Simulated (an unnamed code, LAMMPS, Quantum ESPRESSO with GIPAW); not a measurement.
# From local structure to NMR parameters in Be13F26

The model is a fluoroberyllate glass of 39 atoms, Be13F26, relaxed by DFT.

```
Be F
1.0
     7.97756   -0.26331   -0.01374
    -0.26331    8.02160    0.14626
    -0.01374    0.14626    7.82067
Be F
13 26
Direct
  0.13988 0.15814 0.63412
  0.60470 0.86707 0.82281
  0.49508 0.93879 0.15902
  0.30276 0.66242 0.70940
  0.05711 0.63825 0.46628
  0.66893 0.06603 0.47037
  0.15063 0.97909 0.99993
  0.74554 0.54474 0.92040
  0.82985 0.37063 0.61365
  0.00007 0.96429 0.32929
  0.10987 0.59791 0.98734
  0.34127 0.42908 0.48123
  0.44717 0.56028 0.16654
  0.42206 0.56365 0.60168
  0.81896 0.98103 0.39200
  0.41767 0.78498 0.81459
  0.58567 0.51294 0.03793
  0.30867 0.26328 0.58866
  0.25648 0.54900 0.10959
  0.10119 0.79146 0.96906
  0.98681 0.26840 0.65198
  0.53259 0.03970 0.32610
  0.02421 0.77007 0.32100
  0.92151 0.53002 0.01689
  0.02804 0.03986 0.14125
  0.15394 0.06955 0.81730
  0.63022 0.98004 0.65468
  0.16587 0.49075 0.42099
  0.61795 0.96126 0.99793
  0.45450 0.43104 0.32100
  0.73258 0.72550 0.83408
  0.11353 0.04880 0.47061
  0.71150 0.25750 0.49807
  0.32569 0.99830 0.08847
  0.16974 0.74558 0.59408
  0.48652 0.74735 0.21645
  0.88752 0.54788 0.53007
  0.18326 0.53541 0.81702
  0.73764 0.40807 0.78263
```

Atoms are numbered through the whole cell, in this order.

```tsv
atom	surroundings	further	mean bond (Å)	bridge angle (°)
Be1	Q4	next 4 Be	1.577	155
Be2	Q4	next 4 Be	1.584	145
Be3	Q4	next 4 Be	1.579	143
Be4	Q4	next 4 Be	1.559	124
Be5	Q4	next 4 Be	1.568	131
Be6	Q4	next 4 Be	1.576	152
Be7	Q4	next 4 Be	1.571	154
Be8	Q4	next 4 Be	1.582	143
Be9	Q4	next 4 Be	1.572	144
Be10	Q4	next 4 Be	1.571	142
Be11	Q4	next 4 Be	1.570	141
Be12	Q4	next 4 Be	1.562	127
Be13	Q4	next 4 Be	1.574	145
F14	bridging Be-F-Be	-	1.557	118
F15	bridging Be-F-Be	-	1.550	158
F16	bridging Be-F-Be	-	1.575	142
F17	bridging Be-F-Be	-	1.575	156
F18	bridging Be-F-Be	-	1.566	131
F19	bridging Be-F-Be	-	1.575	152
F20	bridging Be-F-Be	-	1.560	158
F21	bridging Be-F-Be	-	1.564	164
F22	bridging Be-F-Be	-	1.577	141
F23	bridging Be-F-Be	-	1.572	130
F24	bridging Be-F-Be	-	1.590	137
F25	bridging Be-F-Be	-	1.586	127
F26	bridging Be-F-Be	-	1.580	175
F27	bridging Be-F-Be	-	1.587	170
F28	bridging Be-F-Be	-	1.572	135
F29	bridging Be-F-Be	-	1.593	128
F30	bridging Be-F-Be	-	1.557	124
F31	bridging Be-F-Be	-	1.582	139
F32	bridging Be-F-Be	-	1.577	152
F33	bridging Be-F-Be	-	1.574	138
F34	bridging Be-F-Be	-	1.557	156
F35	bridging Be-F-Be	-	1.570	121
F36	bridging Be-F-Be	-	1.580	148
F37	bridging Be-F-Be	-	1.576	136
F38	bridging Be-F-Be	-	1.571	117
F39	bridging Be-F-Be	-	1.564	138
```

**Question.** What NMR parameters does DFT with PBE give for these sites (GIPAW shieldings, PAW field gradients)?

σ_iso holds no macroscopic shape term. C_Q is for 9Be.

```tsv
atom	σ_iso (ppm)	span (ppm)	C_Q (MHz)	η_Q
Be1	100.69	2.5	0.19	0.85
Be2	100.33	5.6	0.20	0.64
Be3	100.31	6.6	0.21	0.86
Be4	99.19	6.9	-0.22	0.09
Be5	99.57	7.3	0.32	0.51
Be6	100.55	4.7	-0.21	0.52
Be7	100.60	5.2	-0.16	0.55
Be8	100.30	5.9	-0.17	0.78
Be9	100.25	5.9	0.18	0.94
Be10	100.12	4.8	-0.19	0.28
Be11	100.12	6.9	-0.30	0.72
Be12	99.38	8.1	-0.26	0.59
Be13	100.32	6.4	0.24	0.21
F14	348.5	-	-	-
F15	349.6	-	-	-
F16	351.6	-	-	-
F17	360.0	-	-	-
F18	354.8	-	-	-
F19	344.3	-	-	-
F20	345.1	-	-	-
F21	350.3	-	-	-
F22	357.9	-	-	-
F23	351.9	-	-	-
F24	362.8	-	-	-
F25	359.1	-	-	-
F26	364.0	-	-	-
F27	364.6	-	-	-
F28	340.3	-	-	-
F29	356.1	-	-	-
F30	351.3	-	-	-
F31	353.7	-	-	-
F32	351.7	-	-	-
F33	356.6	-	-	-
F34	351.1	-	-	-
F35	339.5	-	-	-
F36	354.4	-	-	-
F37	356.4	-	-	-
F38	337.6	-	-	-
F39	353.8	-	-	-
```

Over the 13 sites of class Q4, σ_iso rises with the mean bridging angle, by 0.048 ppm for each degree (correlation +0.99). The shares of structural units belong to this one small cell, cooled at 100 K/ps, and are not those of a real glass; strain and the lack of motion tend to raise C_Q of tetrahedral and modifier sites. The whole network was quenched as a silicate, then turned into its fluoroberyllate analogue by swapping every element, and only relaxed afterwards. The response used a single k-point, (¼, ¼, ¼). In tests on three oxide cells of about 25 atoms that left errors of 1 to 3.5 ppm on Si and Al, under 1 ppm on B, Li and H and 5 to 12 ppm on O (r.m.s., against a shifted 2×2×2 mesh); other nuclei were not tested. Spans missed by up to 10 ppm on Si and Al and by tens of ppm on O, so none are given for anions.

Simulated data, not a measurement (program: the unnamed code and Quantum ESPRESSO with GIPAW).

Measured cost of this study's runs, whether or not they are used above (PBE, BeF2, 39 atoms), on shared hosts:

| program | run | k-mesh | cutoff | hardware | wall time |
| --- | --- | --- | --- | --- | --- |
| unnamed code | SCF and fields at the nuclei | 2×2×2 | 420 eV | 4 threads of Arm Neoverse V1 | 19 s |

Each time is that of one step. Some steps read the files of earlier runs, which need not all be listed here.

[Logs are printed without paths, hosts, clocks, repeated set-up lines and the standing remarks that a program may print on its own settings, such as how far it seeks lower states.]

[Hosts, paths, dates, database ids (printed as entryN), source tags and the programs' standing remarks are cut or masked in the printed files.]

[Where a shifted k mesh is named, it is that of the shielding runs; field gradients and relaxations by the unnamed code can have run on the unshifted mesh.]

[This study's Quantum ESPRESSO runs used a patched development version (8.0dev).]
